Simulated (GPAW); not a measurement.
**CaS (honeycomb monolayer): changed settings of a GW run in GPAW**

A base run on CaS (honeycomb monolayer), then changed inputs.

Main program and level: GPAW 26.7.0; LDA and many-body steps on it, plane waves.

### 1. Starting point

The cell holds 2 atoms: 1 Ca and 1 S. Its edges and angles: a = 4.487 Å, b = 4.487 Å, c = 11.400 Å, α = 90.0°, β = 90.0°, γ = 120.0°. Vacuum lies along c.

As a file:

```xyz
2
Lattice="4.4866 0.0000 0.0000 -2.2433 3.8855 0.0000 0.0000 0.0000 11.4000" Properties=species:S:1:pos:R:3
Ca    0.0000    2.5903    5.6953
S     2.2433    1.2952    5.7048
```

The structure was relaxed with LDA. The runs that relaxed it are not among those shown.

### 2. Base

This step: GPAW 26.7.0; G0W0 on LDA, plane waves, PAW.

Now the one-shot GW correction: screening in the RPA, then the self-energy of the levels asked for.

Contents of run.py:

```python
import json
import numpy as np
from gpaw.mpi import world
from gpaw.response.g0w0 import G0W0

gw = G0W0('full.gpw',
    filename='gw',
    kpts=[0, 4],
    bands=(6, 10),
    ecut=24,
    nbands=53,
    truncation='2D',
    integrate_gamma='sphere',
    q0_correction=True,
    frequencies={'type': 'nonlinear', 'domega0': 0.15, 'omega2': 15.0},
    eta=0.1,
    nblocksmax=True)
gw.calculate()
res = {mode: {k: v for k, v in r.items() if k != 'sigma_eskwn'}
       for mode, r in gw.all_results.items()}

if world.rank == 0:
    with open('result.json', 'w') as f:
        json.dump(res, f, default=lambda x: x.tolist())
```

Run with:

```sh
$ mpirun -n 4 gpaw python run.py
```

Numbers of over 12 decimals in the logs are rounded to 6 here.

The program printed:

```text
Using integrator: PointIntegrator
NonLinearFrequencyDescriptor(from 0.000 to 62.662 eV, 154 points)
Nonperiodic BCs:  [False False  True]
Using integrator: PointIntegrator
NonLinearFrequencyDescriptor(from 0.000 to 62.662 eV, 154 points)
Nonperiodic BCs:  [False False  True]
Applying analytical 2D correction to W:
    Evaluating Gamma point contribution to W on a 17x17x1 grid
  ___  _ _ _
 |   || | | |
 | | || | | |
 |__ ||_____|
 |___|

BZ k-points: Symmetries present (total): 6

  [... matrices ...]
36 k-points: 6 x 6 x 1 Monkhorst-Pack grid + [1/12,1/12,0.000000]
7 k-points in the irreducible part of the Brillouin zone
       k-points in crystal coordinates                weights
   0:     0.00000000    0.00000000    0.00000000          1/36
   1:     0.16666667    0.00000000    0.00000000          6/36
   2:     0.33333333   -0.16666667    0.00000000          6/36
   3:     0.33333333    0.00000000    0.00000000          6/36
   4:     0.33333333    0.33333333    0.00000000          2/36
   5:     0.50000000    0.33333333    0.00000000         12/36
   6:     0.50000000    0.50000000    0.00000000          3/36

Distributing spins, k-points and bands (1 x 2 x 4) over 1 process
Number of blocks: 4

Quasi particle states:
k-points (IBZ indices): [0, 4]
Band range: (6, 10)
  [... matrices ...]
Computational parameters:
Plane wave cut-off: 24 eV
Number of bands: 53
Coulomb cutoff: 2D
Broadening: 0.1 eV

fxc modes: GW
Kernel: RPA
Using full-frequency real axis integration
Summing all q:

Calculating screened Coulomb potential
2D Coulomb truncation
NonLinearFrequencyDescriptor(from 0.000 to 62.662 eV, 154 points)
Removing empty qpoint cache files...

Calculating chi0 body with:
    Ground state adapter containing:
    Number of spins: 1
    Number of kpoints: 36
    Number of irreducible kpoints: 7
    Number of completely occupied states: 8
    Number of partially occupied states: 8
    Occupied states memory: 3.9375 M / cpu

    Linear response parametrization:
    q_c: [1.3877787807814457e-17, 1.3877787807814457e-17, 0.0]
    Number of frequency points: 154
    Planewave cutoff: 24.0
    Number of bands: 53
    Number of planewaves: 51
    Broadening (eta): 0.1
    comm.size: 4
    kncomm.size: 1
    blockcomm.size: 4

    Memory estimate of potentially large arrays:
        chi0_wGG: 1.527992 M / cpu
Integrating chi0 body.

Symmetries of q_c:
    Direct symmetries (Uq -> q): 6
    Indirect symmetries (TUq -> q): 6
In total 12 allowed symmetries.

  [... matrices ...]
7 groups of equivalent kpoints. 80.555556% reduction.

Integral kind: spectral function
Integrating chi0 head and wings.

Symmetries of q_c:
    Direct symmetries (Uq -> q): 6
    Indirect symmetries (TUq -> q): 6
In total 12 allowed symmetries.

  [... matrices ...]
7 groups of equivalent kpoints. 80.555556% reduction.

Integral kind: spectral function wings

Calculating chi0 body with:
    Ground state adapter containing:
    Number of spins: 1
    Number of kpoints: 36
    Number of irreducible kpoints: 7
    Number of completely occupied states: 8
    Number of partially occupied states: 8
[... the further q-points ...]

Results:
f:      Occupation numbers
eps:     KS-eigenvalues [eV]
vxc:     KS vxc [eV]
exx:     Exact exchange [eV]
sigma:   Self-energies [eV]
dsigma:  Self-energy derivatives
Z:       Renormalization factors
qp:      QP-energies [eV]

k-point 0 (0): (0.000, 0.000, 0.000)                GW
band       f     eps     vxc     exx   sigma  dsigma       Z      qp
                                                                   GW
   6   1.000  -3.947 -14.662 -17.720   2.040  -0.304   0.767  -4.727
   7   1.000  -3.564 -12.280 -15.581   1.711  -0.286   0.778  -4.800
   8   0.000  -0.176  -6.018  -2.566  -1.892  -0.174   0.852   1.153
   9   0.000   1.892  -4.621  -2.233  -1.275  -0.163   0.860   2.849

k-point 1 (4): (0.333, 0.333, 0.000)                GW
band       f     eps     vxc     exx   sigma  dsigma       Z      qp
                                                                   GW
   6   1.000  -3.833 -13.857 -17.237   1.980  -0.283   0.779  -4.923
   7   1.000  -3.438 -13.133 -16.221   1.723  -0.271   0.787  -4.512
   8   0.000   0.660 -12.708  -6.946  -2.237  -0.223   0.817   3.542
   9   0.000   0.975 -11.123  -5.400  -2.417  -0.231   0.812   3.660
```

Elapsed: 23 s, on 4 MPI ranks of Arm Neoverse V1, shared host; peak memory 1.6 GiB; 91 s of CPU time.

Numbers from this step:

| Quantity | Value |
| --- | --- |
| G0W0 gap on the points computed | 5.666 eV |
| least direct G0W0 gap on the computed points | 5.880 eV |
| Z at the valence top | 0.7867 |
| Z at the conduction bottom | 0.8521 |
| starting gap on the mesh | 3.263 eV |
| k of the valence top | 0.3333, 0.3333, 0 |
| k of the conduction bottom | 0, 0, 0 |

The gap on the mesh goes from 3.26 eV to 5.67 eV, a correction of +2.40 eV.

### 3. Unknown kernel

This step: G0W0 with a vertex from the B3LYP kernel on LDA, plane waves, PAW.

run.py: that of step 2 with these lines changed.

```diff
@@ -9,4 +9,4 @@
     bands=(6, 10),
-    ecut=24,
-    nbands=53,
+    ecut=32,
+    nbands=81,
     truncation='2D',
@@ -16,3 +16,4 @@
     eta=0.1,
-    nblocksmax=True)
+    nblocksmax=True,
+    xc='B3LYP')
 gw.calculate()
```

Run with:

```sh
$ mpirun -n 4 gpaw python run.py
```

The program printed:

```text
Using integrator: PointIntegrator
NonLinearFrequencyDescriptor(from 0.000 to 71.162 eV, 161 points)
Nonperiodic BCs:  [False False  True]
Using integrator: PointIntegrator
NonLinearFrequencyDescriptor(from 0.000 to 71.162 eV, 161 points)
Nonperiodic BCs:  [False False  True]

--- the script ended with ---
AttributeError: 'XCFlags' object has no attribute 'xc'
```

Run time: 12 s. Hardware: 4 MPI ranks; peak memory 0.71 GiB.

The run stopped with an error after 12 s.

The program's words: AttributeError: 'XCFlags' object has no attribute 'xc'

The fault put into this input: unknown kernel.

### 4. The runs together

Times are wall times on 4 MPI ranks of Arm Neoverse V1, shared host, good to a factor of about two.

| run | mesh | bands | screening cutoff (eV) | DFT gap (eV) | gap on the mesh (eV) | direct (eV) | time |
| --- | --- | --- | --- | --- | --- | --- | --- |
| base | 6×6×1 | 53 | 24 | 3.263 | 5.666 | 5.880 | 23 s |

### 5. What came out

| Item | Value |
| --- | --- |
| base | 5.666 eV |
| known limits | not at the basis limit |

**Reading.** Bands and cutoff are finite, so the gap is not at the basis limit. The miss can reach some tenths of an eV and take either sign; the mesh is an error of its own. These stock PAW sets were not made for GW. In the G0W0 run levels were corrected at 2 k points alone, so a gap called «on the mesh» is the least over those, and an edge elsewhere would be missed. Mesh or cutoff lie under what a gap needs, so these runs test behaviour and cost; their gaps are not to be quoted.

[Paths, hosts, dates, memory and timing lines, banners, echoed tables and standing remarks are left out of the program output.]

[Logs are printed without paths, hosts, clocks, repeated set-up lines and the standing remarks that a program may print on its own settings, such as how far it seeks lower states.]

[Runs of the session that timed out or met a known fault of the program may be left out.]

[Hosts, paths, dates, database ids (printed as entryN), source tags and the programs' standing remarks are cut or masked in the printed files.]
